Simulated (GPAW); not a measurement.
# N/Ru(0001): dipole along the normal against field, fitted and tested on a withheld row

System: N/Ru(0001), 4 Ru and 1 N in the cell. Cell as run: a = 2.700, b = 2.700, c = 25.925 Å, angles 90.0, 90.0, 60.0°, 5 atoms. From the study “N/Ru(0001) in an electric field”.

Method: GPAW, PAW setups; slab in vacuum, relaxation; induced dipole against applied field (GPAW 26.7.0). Settings shared by all rows: cutoff 500 eV. The in-plane lattice was kept as typed, which isn't the functional's own and leaves some strain; spin-orbit coupling and temperature are left out.

The table, with one value held back:

| field (V/Å) | dipole along the normal (e·Å) |
| --- | --- |
| -0.2 | -0.1466 |
| -0.1 | -0.1102 |
| -0.05 | -0.0921 |
| 0 | -0.0744 |
| 0.05 | -0.0557 |
| 0.1 | -0.0375 |
| 0.2 | ? |
| 0.3 | 0.0354 |

What dipole along the normal should the row at field = 0.2 V/Å hold? Fit a suitable law to the other rows.

**Law.** In a weak field the induced dipole is proportional to the field, so the points should lie on a straight line whose intercept is the permanent dipole. In symbols, p = c0 + c1 F, with dipole along the normal in e·Å.

**Fit.** Least squares on 7 rows: the means are 0.0142857 for F and -0.0687286 for the value; the sums about the means are Sxx = 0.153571 and Sxy = 0.0559029. So c1 = Sxy/Sxx = 0.364019 and c0 = -0.0687286 − c1 × 0.0142857 = -0.073929.

| field (V/Å) | computed | fit | computed − fit |
| --- | --- | --- | --- |
| -0.2 | -0.1466 | -0.14673 | 0.00013 |
| -0.1 | -0.1102 | -0.11033 | 0.00013 |
| -0.05 | -0.0921 | -0.09213 | 0.00003 |
| 0 | -0.0744 | -0.07393 | -0.00047 |
| 0.05 | -0.0557 | -0.05573 | 0.00003 |
| 0.1 | -0.0375 | -0.03753 | 0.00003 |
| 0.3 | 0.0354 | 0.03528 | 0.00012 |

The slope, 0.364 e Å²/V, is the response of the cell; times 14.40 eV Å it is a polarisability volume α of 5.24 Å³. Over the cell's area of 6.313 Å², 4πα/A = 10.4 Å, which in a slab model is d (1 − 1/ε).

**Prediction.** At field = 0.2 V/Å the law predicts -0.00113 e·Å. The computed value is -0.0011 e·Å, within one unit of its last digit of the prediction. The row lies between fitted rows, so this is an interpolation. The miss is of the size of the rounding of the printed values.

Measured cost of this study's runs, whether or not they are used above (GPAW, whole script, PBE, Ru4N, 5 atoms, k-mesh 13×13, cutoff 500 eV): 8 runs, 2.9 to 15 min each, on 1 thread of Arm Neoverse V1, shared host.

[Hosts, paths, dates, database ids (printed as entryN), source tags and the programs' standing remarks are cut or masked in the printed files.]
